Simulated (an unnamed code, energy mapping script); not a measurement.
## MnBr2 monolayer: exchange couplings from total energies

Wanted: the magnetic order of MnBr2 monolayer, its couplings and an estimate of its ordering temperature, by LDA+U (2.4 eV).

Program: the unnamed code. Level of theory: LDA with U = 2.4 eV on Mn d, ortho-atomic projectors; plane waves, U on orthogonalised atomic orbitals unless named otherwise, collinear spin, no spin–orbit coupling. Results are calculated unless marked as measured.

Most raw output is cut from this account.

**1. Set-up**

The cell holds 3 atoms: 1 Mn and 2 Br. Cell: a = 3.820 Å, b = 3.820 Å, c = 18.095 Å, α = 90.0°, β = 90.0°, γ = 120.0°. It derives from MnBr2. one layer cut from the bulk crystal, unrelaxed, 15 A of vacuum. Vacuum lies along c.

A Hubbard U penalises fractional filling of the shell. It raises the cost of virtual hops to the neighbours, so couplings that rest on such hops usually weaken.

**2. Which atoms carry moments**

One run in the crystal's own cell, under LDA with U = 4.2 eV on Mn d, ortho-atomic projectors, shows which elements keep a moment. Transition or f elements with 0.3 μB or more enter the spin model; moments induced on other atoms do not.

File input.yaml:

```yaml
crystal:
  lattice:
    - [3.819999975, 0.0, 0.0]
    - [-1.909999988, 3.308217021, 0.0]
    - [0.0, 0.0, 18.095]
  atoms:
    - { symbol: Mn, position: [0.0, 0.0, 0.5], spin: 4.5 }
    - { symbol: Br, position: [0.666666667, 0.333333333, 0.585521] }
    - { symbol: Br, position: [0.333333333, 0.666666667, 0.414479] }
magnetization:
  spin_polarized: true
kpoints:
  mp_grid: { grid: [8, 8, 1] }
hamiltonian:
  xc: lda
  hubbard:
    sites: [{ species: Mn, l: d, u_eff: 4.2 }]
    projectors: ortho-atomic
scf:
  occupations: { method: fermi_dirac, width: 0.05 }
output:
  eigenvalues: true
```

Started as:

```console
> dft run input.yaml --threads 4 --pin off --max-ram 8192MiB --backend cpu --events-out ev --progress --plain --runs-dir out
```

Run time: 3.4 s. Hardware: 4 threads of Arm Neoverse V1, shared host; peak memory 0.51 GiB.

Spin moment in the sphere by atom:

| atom | spin moment in the sphere (μB) |
| --- | --- |
| Mn1 | 4.53 |
| Br2 | 0.06 |
| Br3 | 0.06 |

The run ends ferromagnetic; Mn carries the moments.

**3. Seed run in the crystal's own cell**

A corrected shell can settle in several orbital fillings. One parallel run, with an occupation width a fifth wider than the orders use, therefore is to supply the occupation matrices. All orders start from them.

input.yaml, the sections that differ from step 2:

```yaml
kpoints:
  mp_grid: { grid: [10, 10, 1] }
hamiltonian:
  xc: lda
  hubbard:
    sites: [{ species: Mn, l: d, u_eff: 2.4 }]
    projectors: ortho-atomic
scf:
  occupations: { method: fermi_dirac, width: 0.084 }
# crystal, magnetization, output: as in step 2
```

The job ended after 4.5 s (4 threads; peak memory 0.55 GiB; 16 s of CPU time).

Numbers from this step:

```
final state                       : ferromagnetic
electrons in the corrected shells : 5.333 e
largest moment                    : 4.475 μB
```

**4. Run 1 (parallel; cell A, 6 atoms)**

Each cell gets its own parallel run on the same mesh, so that most of the mesh error cancels in the differences.

File input.yaml:

```yaml
crystal:
  lattice:
    - [3.819999975, 0.0, 0.0]
    - [-3.819999976, 6.616434042, 0.0]
    - [0.0, 0.0, 18.095]
  atoms:
    - { symbol: Mn, position: [0.0, 0.0, 0.5], spin: 4.5 }
    - { symbol: Mn, position: [0.0, 0.5, 0.5], spin: 4.5 }
    - { symbol: Br, position: [0.666666667, 0.166666666, 0.585521] }
    - { symbol: Br, position: [0.666666667, 0.666666667, 0.585521] }
    - { symbol: Br, position: [0.333333333, 0.333333334, 0.414479] }
    - { symbol: Br, position: [0.333333333, 0.833333333, 0.414479] }
magnetization:
  spin_polarized: true
kpoints:
  mp_grid: { grid: [10, 5, 1] }
hamiltonian:
  xc: lda
  hubbard:
    sites:
      - { species: Mn, l: d, u_eff: 2.4 }
      - { site: 0, l: d, u_eff: 2.4, starting_ns: [{ spin: up, occupation_matrix: mn1_major }, { spin: down, occupation_matrix: mn1_minor }] }
      - { site: 1, l: d, u_eff: 2.4, starting_ns: [{ spin: up, occupation_matrix: mn1_major }, { spin: down, occupation_matrix: mn1_minor }] }
    projectors: ortho-atomic
    occupation_matrices:
      mn1_major:
        matrix:
          - [0.998, 0.0, 0.0, 0.0, 0.0]
          - [0.0, 0.997, 0.0, 0.0, 0.001]
          - [0.0, 0.0, 0.997, 0.001, 0.0]
          - [0.0, 0.0, 0.001, 0.998, 0.0]
          - [0.0, 0.001, 0.0, 0.0, 0.998]
      mn1_minor:
        matrix:
          - [0.027, 0.0, 0.0, 0.0, 0.0]
          - [0.0, 0.096, 0.0, 0.0, -0.049]
          - [0.0, 0.0, 0.096, -0.049, 0.0]
          - [0.0, 0.0, -0.049, 0.063, 0.0]
          - [0.0, -0.049, 0.0, 0.0, 0.063]
scf:
  occupations: { method: fermi_dirac, width: 0.07 }
output:
  eigenvalues: true
  write_density: true
  write_potential: true
  elf: true
  volumetric_format: npy
```

The job ended after 28 s (4 threads; peak memory 1.3 GiB; 1.7 min of CPU time).

Spin moment in the sphere by atom:

| atom | spin moment in the sphere (μB) |
| --- | --- |
| Mn1 | 4.48 |
| Mn2 | 4.48 |
| Br3 | 0.08 |
| Br4 | 0.08 |
| Br5 | 0.08 |
| Br6 | 0.08 |

The run ends ferromagnetic.

Spin density in the cb plane at fractional x = 0.000, with atoms of Mn within 0.2 Å of it.

Ten even steps from '0' (0.0 e/Å³) to '9' (6.7 e/Å³), each cell a mean:
```
00000000000000000000046200000000000000000000
00000000000000000000000000000000000000000000
00000000000000000000000000000000000000000000
00000000000000000000000000000000000000000000
00000000000000000000000000000000000000000000
00000000000000000000000000000000000000000000
00000000000000000000000000000000000000000000
00000000000000000000022100000000000000000000
00000000000000000000169300000000000000000000
00000000000000000000046200000000000000000000
00000000000000000000001000000000000000000000
00000000000000000000000000000000000000000000
00000000000000000000000000000000000000000000
00000000000000000000000000000000000000000000
00000000000000000000000000000000000000000000
00000000000000000000000000000000000000000000
00000000000000000000012100000000000000000000
00000000000000000000169300000000000000000000
```
Columns run along c (18.1 Å), rows up along b (7.6 Å). Atoms in or near the plane, at fractional coordinates: Mn at (0.50, 0.00), Mn at (0.50, 0.50).

ELF in the cb plane at fractional x = 0.000, with atoms of Mn within 0.2 Å of it. It is the smooth field of the valence electrons, not physical close to the nuclei.

Ten even steps from '0' (0.00) to '9' (0.85), each cell a mean:
```
00000000000000000011389621000000000000000000
00000000000000001232134212221000000000000000
00000000000000135675311246764200000000000000
00000000000000257898521378986310000000000000
00000000000001358998621479987410000000000000
00000000000000246887411268875310000000000000
00000000000000013453112124542100000000000000
00000000000000000111256411100000000000000000
00000000000000000001499721000000000000000000
00000000000000000011389621000000000000000000
00000000000000001222134212221000000000000000
00000000000000135675211246764100000000000000
00000000000000257898521378986310000000000000
00000000000001358998621479987410000000000000
00000000000000246887411268875310000000000000
00000000000000013453212124542100000000000000
00000000000000000111256411110000000000000000
00000000000000000001499721000000000000000000
```
Columns run along c (18.1 Å), rows up along b (7.6 Å). Atoms in or near the plane, at fractional coordinates: Mn at (0.50, 0.00), Mn at (0.50, 0.50).

**5. Run 2 (compensated +−; cell A, 6 atoms)**

This order reverses 4 of the 6 neighbours at 3.82 Å, 4 of the 6 neighbours at 6.62 Å and 0 of the 6 neighbours at 7.64 Å, counted for an average magnetic atom.

input.yaml: that of step 4 with these lines changed.

```diff
@@ -7,3 +7,3 @@
     - { symbol: Mn, position: [0.0, 0.0, 0.5], spin: 4.5 }
-    - { symbol: Mn, position: [0.0, 0.5, 0.5], spin: 4.5 }
+    - { symbol: Mn, position: [0.0, 0.5, 0.5], spin: -4.5 }
     - { symbol: Br, position: [0.666666667, 0.166666666, 0.585521] }
@@ -22,3 +22,3 @@
       - { site: 0, l: d, u_eff: 2.4, starting_ns: [{ spin: up, occupation_matrix: mn1_major }, { spin: down, occupation_matrix: mn1_minor }] }
-      - { site: 1, l: d, u_eff: 2.4, starting_ns: [{ spin: up, occupation_matrix: mn1_major }, { spin: down, occupation_matrix: mn1_minor }] }
+      - { site: 1, l: d, u_eff: 2.4, starting_ns: [{ spin: up, occupation_matrix: mn1_minor }, { spin: down, occupation_matrix: mn1_major }] }
     projectors: ortho-atomic
```

The job ended after 19 s (4 threads; peak memory 1.3 GiB; 74 s of CPU time).

Spin moment in the sphere by atom:

| atom | spin moment in the sphere (μB) |
| --- | --- |
| Mn1 | 4.46 |
| Mn2 | -4.46 |
| Br3 | 0.03 |
| Br4 | -0.03 |
| Br5 | -0.03 |
| Br6 | 0.03 |

The run ends antiferromagnetic, 3.16 meV a magnetic atom below the parallel order of its cell.

Spin density in the cb plane at fractional x = 0.000, with atoms of Mn within 0.2 Å of it.

Ten even steps from '0' (-6.5 e/Å³) to '9' (6.7 e/Å³), each cell a mean:
```
44444444444444444444578654444444444444444444
44444444444444444444555544444444444444444444
44444444444444444444444444444444444444444444
44444444444444444444444444444444444444444444
44444444444444444444444444444444444444444444
44444444444444444444444444444444444444444444
44444444444444444444444444444444444444444444
44444444444444444444433444444444444444444444
44444444444444444444410344444444444444444444
44444444444444444444421344444444444444444444
44444444444444444444444444444444444444444444
44444444444444444444444444444444444444444444
44444444444444444444444444444444444444444444
44444444444444444444444444444444444444444444
44444444444444444444444444444444444444444444
44444444444444444444455544444444444444444444
44444444444444444444556554444444444444444444
44444444444444444445589654444444444444444444
```
Columns run along c (18.1 Å), rows up along b (7.6 Å). Atoms in or near the plane, at fractional coordinates: Mn at (0.50, 0.00), Mn at (0.50, 0.50).

ELF in the cb plane at fractional x = 0.000, with atoms of Mn within 0.2 Å of it. It is the smooth field of the valence electrons, not physical close to the nuclei.

Values, 10 rows by 16 columns, each cell a mean:
```
0.00 0.00 0.00 0.00 0.00 0.02 0.12 0.33 0.42 0.13 0.04 0.00 0.00 0.00 0.00 0.00
0.00 0.00 0.00 0.00 0.01 0.25 0.60 0.30 0.23 0.60 0.32 0.03 0.00 0.00 0.00 0.00
0.00 0.00 0.00 0.00 0.03 0.40 0.76 0.44 0.33 0.77 0.50 0.05 0.00 0.00 0.00 0.00
0.00 0.00 0.00 0.00 0.01 0.17 0.47 0.25 0.21 0.47 0.23 0.02 0.00 0.00 0.00 0.00
0.00 0.00 0.00 0.00 0.00 0.01 0.08 0.40 0.51 0.09 0.02 0.00 0.00 0.00 0.00 0.00
0.00 0.00 0.00 0.00 0.00 0.03 0.12 0.33 0.42 0.13 0.04 0.00 0.00 0.00 0.00 0.00
0.00 0.00 0.00 0.00 0.01 0.24 0.60 0.30 0.23 0.60 0.32 0.03 0.00 0.00 0.00 0.00
0.00 0.00 0.00 0.00 0.03 0.40 0.76 0.44 0.33 0.77 0.50 0.05 0.00 0.00 0.00 0.00
0.00 0.00 0.00 0.00 0.01 0.17 0.47 0.25 0.21 0.47 0.23 0.02 0.00 0.00 0.00 0.00
0.00 0.00 0.00 0.00 0.00 0.01 0.07 0.40 0.52 0.09 0.02 0.00 0.00 0.00 0.00 0.00
```
Columns run along c (18.1 Å), rows up along b (7.6 Å). Atoms in or near the plane, at fractional coordinates: Mn at (0.50, 0.00), Mn at (0.50, 0.50).

**6. Run 3 (parallel; cell B, 9 atoms)**

The parallel order again, as the reference for this cell.

File input.yaml:

```yaml
crystal:
  lattice:
    - [-1.0e-09, 6.616434042, 0.0]
    - [-5.729999964, 9.924651063, 0.0]
    - [0.0, 0.0, 18.095]
  atoms:
    - { symbol: Mn, position: [0.0, 0.0, 0.5], spin: 4.5 }
    - { symbol: Mn, position: [0.0, 0.333333333, 0.5], spin: 4.5 }
    - { symbol: Mn, position: [0.0, 0.666666667, 0.5], spin: 4.5 }
    - { symbol: Br, position: [0.666666667, 0.666666666, 0.585521] }
    - { symbol: Br, position: [0.666666667, 0.0, 0.585521] }
    - { symbol: Br, position: [0.666666667, 0.333333333, 0.585521] }
    - { symbol: Br, position: [0.333333333, 0.0, 0.414479] }
    - { symbol: Br, position: [0.333333333, 0.333333334, 0.414479] }
    - { symbol: Br, position: [0.333333333, 0.666666667, 0.414479] }
magnetization:
  spin_polarized: true
kpoints:
  mp_grid: { grid: [10, 10, 1] }
hamiltonian:
  xc: lda
  hubbard:
    sites:
      - { species: Mn, l: d, u_eff: 2.4 }
      - { site: 0, l: d, u_eff: 2.4, starting_ns: [{ spin: up, occupation_matrix: mn1_major }, { spin: down, occupation_matrix: mn1_minor }] }
      - { site: 1, l: d, u_eff: 2.4, starting_ns: [{ spin: up, occupation_matrix: mn1_major }, { spin: down, occupation_matrix: mn1_minor }] }
      - { site: 2, l: d, u_eff: 2.4, starting_ns: [{ spin: up, occupation_matrix: mn1_major }, { spin: down, occupation_matrix: mn1_minor }] }
    projectors: ortho-atomic
    occupation_matrices:
      mn1_major:
        matrix:
          - [0.998, 0.0, 0.0, 0.0, 0.0]
          - [0.0, 0.997, 0.0, 0.0, 0.001]
          - [0.0, 0.0, 0.997, 0.001, 0.0]
          - [0.0, 0.0, 0.001, 0.998, 0.0]
          - [0.0, 0.001, 0.0, 0.0, 0.998]
      mn1_minor:
        matrix:
          - [0.027, 0.0, 0.0, 0.0, 0.0]
          - [0.0, 0.096, 0.0, 0.0, -0.049]
          - [0.0, 0.0, 0.096, -0.049, 0.0]
          - [0.0, 0.0, -0.049, 0.063, 0.0]
          - [0.0, -0.049, 0.0, 0.0, 0.063]
scf:
  occupations: { method: fermi_dirac, width: 0.07 }
output:
  eigenvalues: true
```

The job ended after 44 s (4 threads; peak memory 1.9 GiB).

The run ends ferromagnetic. For each magnetic atom its energy differs from the parallel run of the first cell by -0.01 meV, an error that one common reference would have brought in.

**7. Run 4 (uncompensated ++−; cell B, 9 atoms)**

This order reverses 4 of the 6 neighbours at 3.82 Å, 0 of the 6 neighbours at 6.62 Å and 4 of the 6 neighbours at 7.64 Å, counted for an average magnetic atom.

input.yaml: that of step 6 with these lines changed.

```diff
@@ -8,3 +8,3 @@
     - { symbol: Mn, position: [0.0, 0.333333333, 0.5], spin: 4.5 }
-    - { symbol: Mn, position: [0.0, 0.666666667, 0.5], spin: 4.5 }
+    - { symbol: Mn, position: [0.0, 0.666666667, 0.5], spin: -4.5 }
     - { symbol: Br, position: [0.666666667, 0.666666666, 0.585521] }
@@ -26,3 +26,3 @@
       - { site: 1, l: d, u_eff: 2.4, starting_ns: [{ spin: up, occupation_matrix: mn1_major }, { spin: down, occupation_matrix: mn1_minor }] }
-      - { site: 2, l: d, u_eff: 2.4, starting_ns: [{ spin: up, occupation_matrix: mn1_major }, { spin: down, occupation_matrix: mn1_minor }] }
+      - { site: 2, l: d, u_eff: 2.4, starting_ns: [{ spin: up, occupation_matrix: mn1_minor }, { spin: down, occupation_matrix: mn1_major }] }
     projectors: ortho-atomic
```

It took 49 s on 4 threads; peak memory 2 GiB; 3.2 min of CPU time.

The run ends ferrimagnetic, 4.22 meV a magnetic atom below the parallel order of its cell.

**8. Run 5 (parallel; cell C, 9 atoms)**

A new cell needs its own zero of energy.

This run holds the same structure in another cell (a 6.616 → 3.820 Å, γ 30.0 → 120.0°).

File input.yaml:

```yaml
crystal:
  lattice:
    - [3.819999975, 0.0, 0.0]
    - [-5.729999964, 9.924651063, 0.0]
    - [0.0, 0.0, 18.095]
  atoms:
    - { symbol: Mn, position: [0.0, 0.0, 0.5], spin: 4.5 }
    - { symbol: Mn, position: [0.0, 0.333333333, 0.5], spin: 4.5 }
    - { symbol: Mn, position: [0.0, 0.666666667, 0.5], spin: 4.5 }
    - { symbol: Br, position: [0.666666667, 0.111111111, 0.585521] }
    - { symbol: Br, position: [0.666666667, 0.444444444, 0.585521] }
    - { symbol: Br, position: [0.666666667, 0.777777778, 0.585521] }
    - { symbol: Br, position: [0.333333333, 0.222222222, 0.414479] }
    - { symbol: Br, position: [0.333333333, 0.555555556, 0.414479] }
    - { symbol: Br, position: [0.333333333, 0.888888889, 0.414479] }
magnetization:
  spin_polarized: true
kpoints:
  mp_grid: { grid: [12, 4, 1] }
hamiltonian:
  xc: lda
  hubbard:
    sites:
      - { species: Mn, l: d, u_eff: 2.4 }
      - { site: 0, l: d, u_eff: 2.4, starting_ns: [{ spin: up, occupation_matrix: mn1_major }, { spin: down, occupation_matrix: mn1_minor }] }
      - { site: 1, l: d, u_eff: 2.4, starting_ns: [{ spin: up, occupation_matrix: mn1_major }, { spin: down, occupation_matrix: mn1_minor }] }
      - { site: 2, l: d, u_eff: 2.4, starting_ns: [{ spin: up, occupation_matrix: mn1_major }, { spin: down, occupation_matrix: mn1_minor }] }
    projectors: ortho-atomic
    occupation_matrices:
      mn1_major:
        matrix:
          - [0.998, 0.0, 0.0, 0.0, 0.0]
          - [0.0, 0.997, 0.0, 0.0, 0.001]
          - [0.0, 0.0, 0.997, 0.001, 0.0]
          - [0.0, 0.0, 0.001, 0.998, 0.0]
          - [0.0, 0.001, 0.0, 0.0, 0.998]
      mn1_minor:
        matrix:
          - [0.027, 0.0, 0.0, 0.0, 0.0]
          - [0.0, 0.096, 0.0, 0.0, -0.049]
          - [0.0, 0.0, 0.096, -0.049, 0.0]
          - [0.0, 0.0, -0.049, 0.063, 0.0]
          - [0.0, -0.049, 0.0, 0.0, 0.063]
scf:
  occupations: { method: fermi_dirac, width: 0.07 }
output:
  eigenvalues: true
```

Wall time 57 s (4 threads); peak memory 2 GiB; 3.6 min of CPU time.

The run ends ferromagnetic. For each magnetic atom its energy differs from the parallel run of the first cell by 0.00 meV, an error that one common reference would have brought in.

**9. Uncompensated ++− start in cell C (9 atoms)**

This order reverses 2.67 of the 6 neighbours at 3.82 Å, 4 of the 6 neighbours at 6.62 Å and 2.67 of the 6 neighbours at 7.64 Å, counted for an average magnetic atom.

input.yaml: that of step 8 with these lines changed.

```diff
@@ -8,3 +8,3 @@
     - { symbol: Mn, position: [0.0, 0.333333333, 0.5], spin: 4.5 }
-    - { symbol: Mn, position: [0.0, 0.666666667, 0.5], spin: 4.5 }
+    - { symbol: Mn, position: [0.0, 0.666666667, 0.5], spin: -4.5 }
     - { symbol: Br, position: [0.666666667, 0.111111111, 0.585521] }
@@ -26,3 +26,3 @@
       - { site: 1, l: d, u_eff: 2.4, starting_ns: [{ spin: up, occupation_matrix: mn1_major }, { spin: down, occupation_matrix: mn1_minor }] }
-      - { site: 2, l: d, u_eff: 2.4, starting_ns: [{ spin: up, occupation_matrix: mn1_major }, { spin: down, occupation_matrix: mn1_minor }] }
+      - { site: 2, l: d, u_eff: 2.4, starting_ns: [{ spin: up, occupation_matrix: mn1_minor }, { spin: down, occupation_matrix: mn1_major }] }
     projectors: ortho-atomic
```

Run time: 62 s. Hardware: 4 threads; peak memory 2 GiB; 4 min of CPU time.

The run ends ferrimagnetic, 3.32 meV a magnetic atom below the parallel order of its cell.

(Continued in part 2 of 2.)

[Logs and program files are shortened in this print: banners, set-up blocks, solver, clock and traceback lines can be left out without a mark of their own.]

[Logs are printed without paths, hosts, clocks, repeated set-up lines and the standing remarks that a program may print on its own settings, such as how far it seeks lower states.]

[Hosts, paths, dates, database ids (printed as entryN), source tags and the programs' standing remarks are cut or masked in the printed files.]

[Where a cell is said to come from a database of computed structures, the database is the Materials Project.]
